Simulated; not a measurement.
# Simulated STM of Rh(110)-(1x2)-N, top site

Aim: Tersoff-Hamann images and vacuum spectra of Rh(110)-(1x2)-N, top site.

Program: an electronic-structure code. Level of theory: plane-wave DFT, r2SCAN, built-in PAW, in the first sound run; inputs show where later runs differ. Results are calculated unless marked as measured.

This is a report of a sequence of runs, with most program output left out.

### Step 1. Set-up

The cell holds 11 atoms: 10 Rh and 1 N. Cell: a = 7.600 Å, b = 2.687 Å, c = 24.546 Å, α = 90.0°, β = 90.0°, γ = 90.0°. Vacuum lies along c.

### Step 2. Relaxing the slab

The structure is relaxed first, because levels and dipoles at a surface follow the positions of the outer atoms.

Contents of input.yaml:

```yaml
crystal:
  lattice:
    - [7.6, 0.0, 0.0]
    - [0.0, 2.6870057685, 0.0]
    - [0.0, 0.0, 24.5461938498]
  atoms:
    - { symbol: Rh, position: [0.0, 0.0, 0.3462858662] }
    - { symbol: Rh, position: [0.5, 0.0, 0.3462858662] }
    - { symbol: Rh, position: [0.25, 0.5, 0.4010195204] }
    - { symbol: Rh, position: [0.75, 0.5, 0.4010195204] }
    - { symbol: Rh, position: [0.0, 0.0, 0.4557531745] }
    - { symbol: Rh, position: [0.5, 0.0, 0.4557531745] }
    - { symbol: Rh, position: [0.25, 0.5, 0.5104868286] }
    - { symbol: Rh, position: [0.75, 0.5, 0.5104868286] }
    - { symbol: Rh, position: [0.0, 0.0, 0.5652204827] }
    - { symbol: Rh, position: [0.5, 0.0, 0.5652204827] }
    - { symbol: "N", position: [0.0, 0.0, 0.6537141338] }
kpoints:
  mp_grid: { grid: [4, 10, 1] }
hamiltonian:
  xc: r2scan
scf:
  occupations: { method: fermi_dirac, width: 0.1 }
  convergence: { dr2_threshold: 1.0e-08 }
efield:
  axis: 3
  dipole_correction: true
  ramp_position: 0.97
  ramp_width: 0.06
relax:
  f_tol: 0.015
  max_steps: 90
  constraints: [{ sites: [0, 1, 2, 3] }]
output:
  write_potential: true
  write_density: true
  volumetric_format: npy
```

On the command line:

```bash
$ dft run input.yaml --threads 4 --pin off --max-ram 12288MiB --backend cpu --events-out ev --progress --plain --runs-dir out
```

The job ended after 4.8 min (4 threads of Intel Xeon Platinum 8223CL at 3.00GHz (Skylake/Cascade Lake), shared host; peak memory 2.9 GiB; 19 min of CPU time).

This run has no spin polarisation although its electron count is odd.

Step by step:

```
step  energy less that of the first step (eV)  largest force component (eV/Å)
   1                                   0.0000                          5.2599
   2                                  -1.8156                          5.6018
   3                                  -2.5748                          3.1404
   4                                  -2.6160                          3.8147
   5                                  -2.7361                          0.2698
   6                                  -2.7390                          0.0481
   7                                  -2.7391                          0.0057
```

The run keeps the 4 symmetry operations that it works with, so distortions that break them were not tested.

The atoms that moved most (Å):

```
atom      dx     dy      dz  length
 N11   0.000  0.000  -0.454   0.454
Rh10   0.000  0.000  -0.172   0.172
 Rh9   0.000  0.000   0.094   0.094
 Rh5   0.000  0.000  -0.088   0.088
 Rh8   0.052  0.000   0.047   0.070
 Rh7  -0.052  0.000   0.047   0.070
 Rh6   0.000  0.000  -0.047   0.047
```

Final coordinates:

```cif
data_structure
_symmetry_space_group_name_H-M 'P 1'
_symmetry_Int_Tables_number 1
_cell_length_a 7.6000
_cell_length_b 2.6870
_cell_length_c 24.5462
_cell_angle_alpha 90.000
_cell_angle_beta 90.000
_cell_angle_gamma 90.000
_cell_volume 501.26
loop_
_atom_site_label
_atom_site_type_symbol
_atom_site_fract_x
_atom_site_fract_y
_atom_site_fract_z
_atom_site_occupancy
Rh1 Rh 0.00000 0.00000 0.34629 1
Rh2 Rh 0.50000 0.00000 0.34629 1
Rh3 Rh 0.25000 0.50000 0.40102 1
Rh4 Rh 0.75000 0.50000 0.40102 1
Rh5 Rh 0.00000 0.00000 0.45216 1
Rh6 Rh 0.50000 0.00000 0.45384 1
Rh7 Rh 0.24318 0.50000 0.51239 1
Rh8 Rh 0.75682 0.50000 0.51239 1
Rh9 Rh 0.00000 0.00000 0.56906 1
Rh10 Rh 0.50000 0.00000 0.55822 1
N11 N 0.00000 0.00000 0.63521 1
```

Numbers from this step:

```
energy at zero smearing        : -64529.4042 eV
work function, upper face      : 5.674 eV
work function, lower face      : 4.536 eV
dipole along the normal        : -0.1284 e·Å
step between the vacuum levels : 1.137 eV
```

The relaxation took 7 steps and lowered the energy by 2.7 eV; the largest force on the free atoms ends at 0.0057 eV/Å.

The work function of the upper face is 5.67 eV.

### Step 3. Images and spectra

This step: plane-wave DFT, r2SCAN, built-in PAW; Tersoff-Hamann images.

In the Tersoff-Hamann model the current follows the density of the states between the Fermi level and the bias, at the tip's place. That density is a faint tail, so the mesh is dense, empty bands are added and converged tightly, and narrow windows give the spectrum.

Contents of input.yaml:

```yaml
crystal:
  lattice:
    - [7.6, 0.0, 0.0]
    - [0.0, 2.6870057685, 0.0]
    - [0.0, 0.0, 24.5461938498]
  atoms:
    - { symbol: Rh, position: [0.0, 0.0, 0.3462858662] }
    - { symbol: Rh, position: [0.5, 0.0, 0.3462858662] }
    - { symbol: Rh, position: [0.25, 0.5, 0.4010195204] }
    - { symbol: Rh, position: [0.75, 0.5, 0.4010195204] }
    - { symbol: Rh, position: [0.0, 0.0, 0.4521601441] }
    - { symbol: Rh, position: [0.5, 0.0, 0.4538352107] }
    - { symbol: Rh, position: [0.2431803719, 0.5, 0.5123888252] }
    - { symbol: Rh, position: [0.7568196281, 0.5, 0.5123888252] }
    - { symbol: Rh, position: [0.0, 0.0, 0.5690614426] }
    - { symbol: Rh, position: [0.5, 0.0, 0.558221817] }
    - { symbol: "N", position: [0.0, 0.0, 0.6352074945] }
kpoints:
  mp_grid: { grid: [8, 22, 1] }
hamiltonian:
  xc: r2scan
scf:
  occupations: { method: fermi_dirac, width: 0.05 }
  convergence: { dr2_threshold: 1.0e-09 }
  n_extra_bands: 23
efield:
  axis: 3
  dipole_correction: true
  ramp_position: 0.97
  ramp_width: 0.06
output:
  band_densities:
    - { e_range: [-0.2, 0] }
    - { e_range: [-0.7, 0] }
    - { e_range: [-1.5, 0] }
    - { e_range: [0, 0.2] }
    - { e_range: [0, 0.7] }
    - { e_range: [0, 1.5] }
    - { e_range: [-2.0, -1.8] }
    - { e_range: [-1.8, -1.6] }
    - { e_range: [-1.6, -1.4] }
    - { e_range: [-1.4, -1.2] }
    - { e_range: [-1.2, -1.0] }
    - { e_range: [-1.0, -0.8] }
    - { e_range: [-0.8, -0.6] }
    - { e_range: [-0.6, -0.4] }
    - { e_range: [-0.4, -0.2] }
    - { e_range: [0.2, 0.4] }
    - { e_range: [0.4, 0.6] }
    - { e_range: [0.6, 0.8] }
    - { e_range: [0.8, 1.0] }
    - { e_range: [1.0, 1.2] }
    - { e_range: [1.2, 1.4] }
    - { e_range: [1.4, 1.6] }
    - { e_range: [1.6, 1.8] }
    - { e_range: [1.8, 2.0] }
  band_residual_tolerance: 0.0001
  dos: { projected: true, e_range: [-5, 4] }
  write_potential: true
  write_density: true
  volumetric_format: npy
```

It took 4.7 min on 4 threads; peak memory 5.2 GiB.

Numbers from this step:

- energy at zero smearing: -64529.3841 eV
- work function, upper face: 5.668 eV
- work function, lower face: 4.521 eV
- dipole along the normal: -0.1295 e·Å
- decay constant at -0.2 V: 1.374 Å⁻¹
- decay constant at -0.7 V: 1.395 Å⁻¹
- decay constant at -1.5 V: 1.428 Å⁻¹
- decay constant at +0.2 V: 1.363 Å⁻¹
- decay constant at +0.7 V: 1.349 Å⁻¹
- decay constant at +1.5 V: 1.294 Å⁻¹
- step between the vacuum levels: 1.147 eV

Tip height over the top atom over a1 and a2. Constant current at the density 8.163e-07 e/Å^3, sample bias +0.2 V.

Ten even steps from '_' (2.39 Å) to '@' (3.29 Å):
```
@@@@@@@@%%####**++==--::..__________..::--==++**####%%@@@@@@
@@@@@@@@%%####**++==--::..__________..::--==++**####%%@@@@@@
@@@@@@@@%%####**++==--::..__________..::--==++**####%%@@@@@@
@@@@@@@@%%####**++==--::..__________..::--==++**####%%@@@@@@
@@@@@@@@%%####**++==::::..__________..::::==++**####%%@@@@@@
@@@@@@@@%%####**++--::....__________....::--++**####%%@@@@@@
@@@@@@@@%%####**++--::....__________....::--++**####%%@@@@@@
@@@@@@@@%%####**++--::....__________....::--++**####%%@@@@@@
@@@@@@@@%%####**++--::....__________....::--++**####%%@@@@@@
@@@@@@@@%%####**++--::....__________....::--++**####%%@@@@@@
@@@@@@@@%%####**++--::....__________....::--++**####%%@@@@@@
@@@@@@@@%%####**++--::....__________....::--++**####%%@@@@@@
@@@@@@@@%%####**++--::....__________....::--++**####%%@@@@@@
@@@@@@@@%%####**++--::....__________....::--++**####%%@@@@@@
@@@@@@@@%%####**++==::::..__________..::::==++**####%%@@@@@@
@@@@@@@@%%####**++==--::..__________..::--==++**####%%@@@@@@
@@@@@@@@%%####**++==--::..__________..::--==++**####%%@@@@@@
@@@@@@@@%%####**++==--::..__________..::--==++**####%%@@@@@@
@@@@@@@@%%####**++==--::..__________..::--==++**####%%@@@@@@
@@@@@@@@%%####**++==--::..__________..::--==++**####%%@@@@@@
```
Columns: a1 from 0 to 0.967; rows upwards: a2 from 0 to 0.95.

Tip height over the top atom over a1 and a2. Constant current at the density 3.503e-09 e/Å^3, sample bias +0.2 V.

Ten even steps from '0' (4.62 Å) to '9' (5.20 Å):
```
999988765432100000123456788999
999988765432100000123456788999
999988765432100000123456788999
999988765432100000123456788999
999988765432100000123456788999
999988765432100000123456788999
999988765432100000123456788999
999988765432100000123456788999
999988765432100000123456788999
999988765432100000123456788999
999988765432100000123456788999
999988765432100000123456788999
999988765432100000123456788999
999988765432100000123456788999
999988765432100000123456788999
999988765432100000123456788999
999988765432100000123456788999
999988765432100000123456788999
999988765432100000123456788999
999988765432100000123456788999
```
Columns: a1 from 0 to 0.967; rows upwards: a2 from 0 to 0.95.

Tip height over the top atom over a1 and a2. Constant current at the density 1.953e-05 e/Å^3, sample bias +1.5 V.

Values in Å, 12 rows by 16 columns, each cell a mean:
```
3.25 3.22 3.15 3.02 2.85 2.68 2.58 2.55 2.55 2.56 2.61 2.76 2.94 3.09 3.19 3.24
3.26 3.23 3.15 3.02 2.85 2.68 2.57 2.55 2.55 2.55 2.61 2.75 2.93 3.09 3.19 3.25
3.26 3.23 3.15 3.02 2.84 2.67 2.57 2.54 2.54 2.55 2.60 2.74 2.93 3.09 3.19 3.25
3.27 3.24 3.15 3.01 2.83 2.66 2.56 2.54 2.54 2.54 2.59 2.73 2.92 3.08 3.20 3.26
3.28 3.24 3.15 3.01 2.83 2.65 2.55 2.54 2.54 2.54 2.59 2.73 2.92 3.08 3.20 3.27
3.28 3.24 3.15 3.01 2.82 2.65 2.55 2.53 2.53 2.54 2.58 2.72 2.91 3.08 3.20 3.27
3.28 3.24 3.15 3.01 2.83 2.65 2.55 2.53 2.53 2.54 2.59 2.72 2.91 3.08 3.20 3.27
3.28 3.24 3.15 3.01 2.83 2.66 2.56 2.54 2.54 2.54 2.59 2.73 2.92 3.08 3.20 3.26
3.27 3.23 3.15 3.02 2.84 2.66 2.56 2.54 2.54 2.55 2.60 2.74 2.92 3.09 3.20 3.26
3.26 3.23 3.15 3.02 2.85 2.67 2.57 2.55 2.55 2.55 2.61 2.75 2.93 3.09 3.19 3.25
3.25 3.22 3.15 3.02 2.85 2.68 2.58 2.55 2.55 2.56 2.61 2.76 2.94 3.09 3.19 3.24
3.25 3.22 3.15 3.03 2.86 2.68 2.58 2.55 2.55 2.56 2.62 2.76 2.94 3.09 3.19 3.24
```
Columns: a1 from 0 to 0.967; rows upwards: a2 from 0 to 0.95.

Tip height over the top atom over a1 and a2. Constant current at the density 4.793e-06 e/Å^3, sample bias -1.5 V.

Values in Å, 12 rows by 16 columns, each cell a mean:
```
3.32 3.27 3.16 3.00 2.81 2.65 2.58 2.57 2.57 2.57 2.60 2.71 2.90 3.08 3.22 3.30
3.31 3.26 3.15 2.99 2.80 2.64 2.57 2.57 2.57 2.57 2.60 2.71 2.89 3.08 3.21 3.29
3.29 3.24 3.14 2.98 2.79 2.64 2.57 2.57 2.57 2.57 2.59 2.70 2.88 3.06 3.20 3.27
3.27 3.22 3.12 2.96 2.77 2.63 2.57 2.57 2.57 2.56 2.59 2.69 2.86 3.04 3.18 3.25
3.25 3.21 3.10 2.95 2.76 2.62 2.57 2.56 2.57 2.56 2.58 2.68 2.85 3.03 3.16 3.24
3.24 3.20 3.10 2.94 2.76 2.62 2.56 2.56 2.57 2.56 2.58 2.67 2.84 3.02 3.15 3.23
3.25 3.20 3.10 2.94 2.76 2.62 2.57 2.56 2.57 2.56 2.58 2.68 2.85 3.02 3.16 3.23
3.26 3.22 3.11 2.96 2.77 2.62 2.57 2.56 2.57 2.56 2.58 2.68 2.86 3.03 3.17 3.25
3.28 3.23 3.13 2.97 2.78 2.63 2.57 2.57 2.57 2.56 2.59 2.69 2.87 3.05 3.19 3.26
3.30 3.25 3.15 2.99 2.80 2.64 2.57 2.57 2.57 2.57 2.59 2.70 2.89 3.07 3.21 3.28
3.31 3.27 3.16 3.00 2.81 2.65 2.58 2.57 2.57 2.57 2.60 2.71 2.90 3.08 3.22 3.30
3.32 3.27 3.17 3.01 2.81 2.65 2.58 2.57 2.57 2.57 2.60 2.72 2.90 3.09 3.22 3.30
```
Columns: a1 from 0 to 0.967; rows upwards: a2 from 0 to 0.95.

Density over a1 and a2. Constant height 5 Å over the top atom, sample bias -0.7 V.

Values in units of 1e-8 e/Å³, 12 rows by 16 columns, each cell a mean:
```
1.4 1.3 1.1 0.9 0.7 0.6 0.5 0.5 0.4 0.5 0.5 0.6 0.8 1.0 1.2 1.4
1.4 1.3 1.1 0.9 0.7 0.6 0.5 0.5 0.4 0.5 0.5 0.6 0.8 1.0 1.2 1.4
1.4 1.3 1.1 0.9 0.7 0.6 0.5 0.5 0.4 0.5 0.5 0.6 0.8 1.0 1.2 1.4
1.4 1.3 1.1 0.9 0.7 0.6 0.5 0.5 0.4 0.5 0.5 0.6 0.8 1.0 1.2 1.3
1.4 1.3 1.1 0.9 0.7 0.6 0.5 0.5 0.4 0.5 0.5 0.6 0.8 1.0 1.2 1.3
1.4 1.3 1.1 0.9 0.7 0.6 0.5 0.5 0.4 0.5 0.5 0.6 0.8 1.0 1.2 1.3
1.4 1.3 1.1 0.9 0.7 0.6 0.5 0.5 0.4 0.5 0.5 0.6 0.8 1.0 1.2 1.3
1.4 1.3 1.1 0.9 0.7 0.6 0.5 0.5 0.4 0.5 0.5 0.6 0.8 1.0 1.2 1.3
1.4 1.3 1.1 0.9 0.7 0.6 0.5 0.5 0.4 0.5 0.5 0.6 0.8 1.0 1.2 1.3
1.4 1.3 1.1 0.9 0.7 0.6 0.5 0.5 0.4 0.5 0.5 0.6 0.8 1.0 1.2 1.4
1.4 1.3 1.1 0.9 0.7 0.6 0.5 0.5 0.4 0.5 0.5 0.6 0.8 1.0 1.2 1.4
1.4 1.3 1.1 0.9 0.7 0.6 0.5 0.5 0.4 0.5 0.5 0.6 0.8 1.0 1.2 1.4
```
Columns: a1 from 0 to 0.967; rows upwards: a2 from 0 to 0.95.

The local density of states 4 A over the top atom by energy, zero at the Fermi level; values in e/(Å³ eV):

```
energy (eV)  mean over the cell  over N (atom 11)  over Rh (atom 9)
      -1.90              1.8e-7            5.1e-7            5.1e-7
      -1.70              1.9e-7            5.3e-7            5.3e-7
      -1.50              2.1e-7            5.1e-7            5.1e-7
      -1.30              2.7e-7            6.5e-7            6.5e-7
      -1.10              9.3e-8            2.4e-7            2.4e-7
      -0.90              1.1e-7            2.8e-7            2.8e-7
      -0.70              2.0e-7            4.4e-7            4.4e-7
      -0.50              1.5e-7            3.1e-7            3.1e-7
      -0.30              1.9e-7            3.6e-7            3.6e-7
      -0.10              2.2e-7            4.2e-7            4.2e-7
       0.10              2.6e-7            4.8e-7            4.8e-7
       0.30              7.3e-7            1.3e-6            1.3e-6
       0.50              3.0e-7            4.5e-7            4.5e-7
       0.70              9.1e-7            1.5e-6            1.5e-6
       0.90              1.4e-6            2.2e-6            2.2e-6
       1.10              1.7e-6            3.3e-6            3.3e-6
       1.30              1.3e-6            2.5e-6            2.5e-6
       1.50              1.5e-6            2.7e-6            2.7e-6
       1.70              3.6e-6            6.2e-6            6.2e-6
       1.90              2.9e-6            5.5e-6            5.5e-6
```

States from -0.7 to 0 eV. Planar mean of the window's density against height over the top atom:

```
height over the top atom (Å)  planar mean of the window's density (e/Å³)
                        1.50                                      1.9e-4
                        1.75                                      8.9e-5
                        2.00                                      4.2e-5
                        2.25                                      2.0e-5
                        2.50                                      9.4e-6
                        2.75                                      4.5e-6
                        3.00                                      2.2e-6
                        3.25                                      1.1e-6
                        3.50                                      5.3e-7
                        3.75                                      2.6e-7
                        4.00                                      1.3e-7
                        4.25                                      6.5e-8
                        4.50                                      3.3e-8
                        4.75                                      1.6e-8
                        5.00                                      8.3e-9
                        5.25                                      4.2e-9
                        5.50                                      2.1e-9
                        5.75                                      1.1e-9
                        6.00                                     5.5e-10
                        6.25                                     2.8e-10
                        6.50                                     1.4e-10
                        6.75                                     6.6e-11
                        7.00                                     3.1e-11
```

Projected DOS per atom over height of the atomic layer and energy from the Fermi level. Layers: Rh2 Rh2 Rh2 Rh2 Rh2 N from below.

Ten even steps from '_' (0.10 states/eV) to '@' (2.31 states/eV), each cell a mean:
```
____________
____________
________....
__________..
________..::
________..--
________..--
----==--++++
######**==::
@@##++**++..
@@**==**++__
@@++++**++..
%%==++++++__
@@--++==**..
##====++==..
@@####@@**..
%%##%%##++..
++++++**==..
**%%==##++__
==++--++**..
--**++**##::
::**%%**++::
```
Columns: height of the atomic layer (Å) from 8.5 to 15.6 (not evenly spaced); rows upwards: energy from the Fermi level (eV) from -4.97 to 3.92.

Band density in the ca plane at fractional y = 0.000, with atoms of Rh and N within 0.2 Å of it.

Ten steps, logarithmic in the rise over the least value, from '0' (0.00 Å⁻³) to '9' (0.42 Å⁻³), each cell a mean:
```
12579997314676532123631233210000000000000000
12467775212465311123431122100000000000000000
12344432111232111111211011000000000000000000
11222211111111111111100000000000000000000000
01111111111101112211110000000000000000000000
01111111111111112111111100000000000000000000
01122211111122211112332100000000000000000000
01244442101344311354653210000000000000000000
01357675113676422698874210000000000000000000
01247874113676421489853100000000000000000000
01257885213676422699974110000000000000000000
01256564112565411576764210000000000000000000
01233321001233211133443110000000000000000000
01111111111111111111221100000000000000000000
01111111111111112211111000000000000000000000
01111111111111111111000000000000000000000000
11233321111121111111110000000000000000000000
12356653112454211112321111100000000000000000
12478896313576421124531233110000000000000000
12579997325787642110611244210000000000000000
```
Columns run along c (16.0 Å, from fractional 0.28 to 0.93 of the cell), rows up along a (7.6 Å). Atoms in or near the plane, at fractional coordinates: Rh at (0.35, 0.00), Rh at (0.35, 0.50), Rh at (0.45, 0.00), Rh at (0.45, 0.50), Rh at (0.57, 0.00), Rh at (0.56, 0.50), N at (0.64, 0.00).

Band density in the ca plane at fractional y = 0.000, with atoms of Rh and N within 0.2 Å of it.

Values in units of 1e-1 Å⁻³, 11 rows by 16 columns, each cell a mean:
```
0.2 3.7 3.8 0.3 2.6 0.5 0.2 1.3 0.3 0.3 0.0 0.0 0.0 0.0 0.0 0.0
0.1 0.6 0.3 0.1 0.4 0.1 0.1 0.2 0.1 0.0 0.0 0.0 0.0 0.0 0.0 0.0
0.0 0.1 0.1 0.1 0.1 0.1 0.1 0.1 0.0 0.0 0.0 0.0 0.0 0.0 0.0 0.0
0.1 0.3 0.2 0.1 0.2 0.1 0.1 0.3 0.1 0.0 0.0 0.0 0.0 0.0 0.0 0.0
0.2 2.9 2.8 0.2 2.0 0.5 2.2 3.3 0.3 0.0 0.0 0.0 0.0 0.0 0.0 0.0
0.3 5.0 5.5 0.3 3.2 0.5 3.7 5.4 0.4 0.0 0.0 0.0 0.0 0.0 0.0 0.0
0.2 1.8 1.5 0.1 1.2 0.3 1.2 1.9 0.2 0.0 0.0 0.0 0.0 0.0 0.0 0.0
0.1 0.2 0.1 0.1 0.1 0.1 0.1 0.2 0.1 0.0 0.0 0.0 0.0 0.0 0.0 0.0
0.0 0.1 0.1 0.1 0.1 0.1 0.1 0.1 0.0 0.0 0.0 0.0 0.0 0.0 0.0 0.0
0.1 1.1 0.9 0.1 0.8 0.2 0.1 0.5 0.1 0.1 0.0 0.0 0.0 0.0 0.0 0.0
0.3 4.5 4.7 0.4 3.4 0.8 0.1 1.2 0.4 0.5 0.0 0.0 0.0 0.0 0.0 0.0
```
Columns run along c (16.0 Å, from fractional 0.28 to 0.93 of the cell), rows up along a (7.6 Å). Atoms in or near the plane, at fractional coordinates: Rh at (0.35, 0.00), Rh at (0.35, 0.50), Rh at (0.45, 0.00), Rh at (0.45, 0.50), Rh at (0.57, 0.00), Rh at (0.56, 0.50), N at (0.64, 0.00).

Band density in the ca plane at fractional y = 0.000, with atoms of Rh and N within 0.2 Å of it.

Ten even steps from '0' (0.0 Å⁻³) to '9' (2.0 Å⁻³), each cell a mean:
```
00025762001252100001310011000000000000000000
00012321000131000001210000000000000000000000
00000100000000000000000000000000000000000000
00000000000000000000000000000000000000000000
00000000000000000000000000000000000000000000
00000000000000000000000000000000000000000000
00000000000000000000000000000000000000000000
00011210000111000011110000000000000000000000
00024651000243100145420000000000000000000000
00136972000163000269621000000000000000000000
00026862000253100267620000000000000000000000
00013431000122000123310000000000000000000000
00000100000000000000000000000000000000000000
00000000000000000000000000000000000000000000
00000000000000000000000000000000000000000000
00000000000000000000000000000000000000000000
00000000000000000000000000000000000000000000
00011210000111000000100000000000000000000000
00024541000252100001310010000000000000000000
00025962001363100000200011000000000000000000
```
Columns run along c (16.0 Å, from fractional 0.28 to 0.93 of the cell), rows up along a (7.6 Å). Atoms in or near the plane, at fractional coordinates: Rh at (0.35, 0.00), Rh at (0.35, 0.50), Rh at (0.45, 0.00), Rh at (0.45, 0.50), Rh at (0.57, 0.00), Rh at (0.56, 0.50), N at (0.64, 0.00).

By hand: a state at energy E under a flat barrier decays with κ = 0.512 √(barrier in eV) Å⁻¹. For the window at +0.2 V the mean barrier is 5.67 − (+0.10) = 5.57 eV, so κ = 1.21 Å⁻¹ for states at the zone centre; the fit gives 1.36 Å⁻¹. It is larger, as for states with momentum along the surface, which decay faster.

Over the biases and setpoints the corrugation runs from 0.42 to 0.90 Å.

(Continued in part 2 of 2.)

[Logs are printed without paths, hosts, clocks, repeated set-up lines and the standing remarks that a program may print on its own settings, such as how far it seeks lower states.]

[Hosts, paths, dates, database ids (printed as entryN), source tags and the programs' standing remarks are cut or masked in the printed files.]
